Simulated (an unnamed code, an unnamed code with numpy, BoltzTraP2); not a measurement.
# Strain and the band edges of MgI2 (invented, fluorite type), part 2 of 2

What does a small strain do to the gap and valleys of MgI2 (invented, fluorite type)? The cell was relaxed beforehand at this level; its volume lies 23.7 % over that of the starting entry.

unnamed code; DFT PBE, scalar-relativistic, plane waves, PAW.

So far. Step 6 (Strained cell: along z, +0.5 %): At this level the gap is 0.57 eV on the k-mesh of the self-consistent run, which can miss the band edges. Step 7 (Strained cell: along z, -0.5 %): The run ends at a pressure of 0.15 GPa.

**9. Strained cell: shear along [111], -0.5 %**

The opposite sign, so that central differences cancel the even orders.

The cell differs from the one that the last finished run ended in (a 5.351 → 5.297 Å, b 5.351 → 5.297 Å, c 5.351 → 5.297 Å, α 59.3 → 60.7°, β 59.3 → 60.7°, γ 59.3 → 60.7°).

The input, input.yaml:

```yaml
crystal:
  lattice:
    - [-0.0376454111, 3.7457184035, 3.7457184035]
    - [3.7457184035, -0.0376454111, 3.7457184035]
    - [3.7457184035, 3.7457184035, -0.0376454111]
  atoms:
    - { symbol: Mg, position: [0.0, 0.0, 0.0] }
    - { symbol: I, position: [0.25, 0.25, 0.25] }
    - { symbol: I, position: [0.75, 0.75, 0.75] }
kpoints:
  mp_grid: { grid: [6, 6, 6] }
hamiltonian:
  xc: pbe
scf:
  occupations: { method: gaussian, width: 0.01 }
  n_extra_bands: 6
output:
  forces: true
  stress: true
  eigenvalues: true
  eigenstates:
    kpoints:
      - [0.0, 0.0, 0.0]
      - [0.0, 0.5, 0.5]
      - [0.5, 0.0, 0.5]
      - [0.5, 0.5, 0.0]
      - [0.0, 0.5, 0.5]
      - [0.5, 0.0, 0.5]
      - [0.5, 0.5, 0.0]
  write_potential: true
  volumetric_format: npy
relax:
  adjacent_minimum: "off"
  f_tol: 0.002
  max_steps: 30
```

Started as:

```console
$ dft run input.yaml --threads 2 --pin off --max-ram 5120MiB --backend cpu --events-out ev --progress --plain --runs-dir out
```

Numbers of over 12 decimals in the logs are rounded to 6 here.

The program printed:

```text
[...]
Crystal: 3 atoms, lattice volume = 106.692 Å³
Basis set: ecut = 420 eV, 2085 PW (Γ), exchange–correlation on 72×72×72 points (8 copies of the dense FFT grid, shifted against one another)
Bands: 28, of which v1, the nominal top of the filled ones, is band 22 counted from 1 (21 counted from 0)
Symmetry: 12 space group operations
[...]
k-point 31: bands = [... 18 lower, 3.1937, 3.1937, 3.4746, 3.4746, 8.4010, 10.8152, 10.8152, 11.7245, ... 2 higher]
--- Relaxed structure (3 steps of the walk, 3 accepted, 0 SCFs on fresh bases) ---
  F+E_penalty+E_count = -16951.49623895 eV   max|allowed force component| = 6.449e-6 eV/Å
  atoms:
    - { symbol: Mg, position: [0, 0, 0] }
    - { symbol: I, position: [0.249474, 0.249474, 0.249474] }
    - { symbol: I, position: [0.750526, 0.750526, 0.750526] }
[key lines of the parts left out:]
SCF converged after 4 iterations
Free energy (F): -16951.496239 eV
Fermi energy:    5.989150 eV
P = ⅓ Tr σ = 0.0091 GPa (0.091 kbar)
```

It took 8.8 s on 2 threads of Arm Neoverse V2, shared host; peak memory 0.4 GiB.

From the run's Fermi level; bands 1 to 22 are filled. Levels at the listed points:

```
 k1   k2   k3  band 20 (eV)  band 21 (eV)  band 22 (eV)  band 23 (eV)  band 24 (eV)  band 25 (eV)
  0    0    0        -1.455        -1.358        -1.358        0.3002         2.801         2.801
  0  0.5  0.5       -0.8175       -0.7651       -0.3004        0.7977         3.792         6.133
0.5    0  0.5       -0.8175       -0.7651       -0.3004        0.7977         3.792         6.133
0.5  0.5    0       -0.8175       -0.7651       -0.3004        0.7977         3.792         6.133
  0  0.5  0.5       -0.8175       -0.7651       -0.3004        0.7977         3.792         6.133
0.5    0  0.5       -0.8175       -0.7651       -0.3004        0.7977         3.792         6.133
0.5  0.5    0       -0.8175       -0.7651       -0.3004        0.7977         3.792         6.133
```

**10. Deformation potentials**

Levels of different cells share no zero. Differences between bands need none; single edges are taken against the potential at the nuclei and a deep semicore band.

This step: DFT PBE, scalar-relativistic, plane waves, PAW (unnamed code with numpy post-processing).

This step gave:

```yaml
bulk_modulus: 28.7 GPa
conduction_volume_potential: -1.215 eV, from the deepest semicore band
valence_volume_potential: 0.64 eV, from the deepest semicore band
c11: 85.2 GPa
c12: 0.4 GPa
c44: -17.1 GPa
u_of_the_x_valleys: 5.693 eV, Herring-Vogt Xi_u of that conduction valley
volume_deformation_potential_of_the_gap: -1.855 eV, dE_gap/dlnV
pressure_coefficient_of_the_gap: 64.7 meV/GPa
```

Central differences at +-0.005; hydro per unit volume strain; trig: xy = yz = xz; mean over a degenerate set; potential at the nuclei: smooth potential under a Gaussian of 0.2 Å, mean over atoms; neither reference gives absolute potentials. Deformation, by row:

```
strain        band  point  kx (Å⁻¹)  ky (Å⁻¹)  kz (Å⁻¹)  dE/d(strain), from the electrostatic potential at the nuclei (eV)  the same from the deepest semicore band (eV)  lowest branch less the mean (eV)  highest branch less the mean (eV)
 hydro  conduction      Γ         0         0         0                                                             -3.531                                        -1.215                                 -                                  -
 hydro  conduction      X    -0.835         0         0                                                              0.484                                           2.8                                 -                                  -
 hydro     valence      X    -0.835         0         0                                                             -1.676                                          0.64                                 -                                  -
    zz  conduction      Γ         0         0         0                                                             -3.529                                        -1.214                                 -                                  -
    zz  conduction      X    -0.835         0         0                                                             -1.414                                         0.902                                 -                                  -
    zz  conduction      X         0         0    -0.835                                                              4.279                                         6.594                                 -                                  -
    zz     valence      X    -0.835         0         0                                                              1.048                                         3.364                                 -                                  -
    zz     valence      X         0         0    -0.835                                                             -7.122                                        -4.807                                 -                                  -
  trig  conduction      Γ         0         0         0                                                             -0.013                                        -0.006                                 -                                  -
  trig  conduction      X    -0.835         0         0                                                             -0.013                                        -0.006                                 -                                  -
  trig     valence      X    -0.835         0         0                                                             -0.001                                         0.006                                 -                                  -
```

One per cent more volume, by uniform scaling, moves the gap of 0.60 eV by -19 meV.

**11. Outcome**

| Property | Result |
| --- | --- |
| bulk modulus | 28.7 GPa |
| conduction volume potential | -1.215 eV, from the deepest semicore band |
| valence volume potential | 0.64 eV, from the deepest semicore band |
| C11 | 85.2 GPa |
| C12 | 0.4 GPa |
| C44 | -17.1 GPa |
| Ξu of the X valleys | 5.693 eV, Herring-Vogt Xi_u of that conduction valley |
| volume deformation potential of the gap | -1.855 eV, dE_gap/dlnV |
| pressure coefficient of the gap | 64.7 meV/GPa |

What this shows: The gap changes by -1.85 eV per unit of uniform volume strain, and by 65 meV per GPa of hydrostatic pressure. Uniform shrinking of the cell opens the gap. Strain of the matching symmetry splits the higher X valleys, which are nearly empty at low doping. Differences between bands need no reference. Shifts of a single edge depend on the reference, and neither one used here is absolute. Spin–orbit coupling is left out, which can shift and split bands of the heavier elements. The structure was built on a prototype and is not known to exist; its stability against other structures was not tested. A zone-centre mode is imaginary: this structure is unstable and would distort. An elastic constant combination is negative: this structure is mechanically unstable.

[Launcher and loader lines and one remark on files are left out of these logs.]

[Logs are printed without paths, hosts, clocks, repeated set-up lines and the standing remarks that a program may print on its own settings, such as how far it seeks lower states.]

[Hosts, paths, dates, database ids (printed as entryN), source tags and the programs' standing remarks are cut or masked in the printed files.]
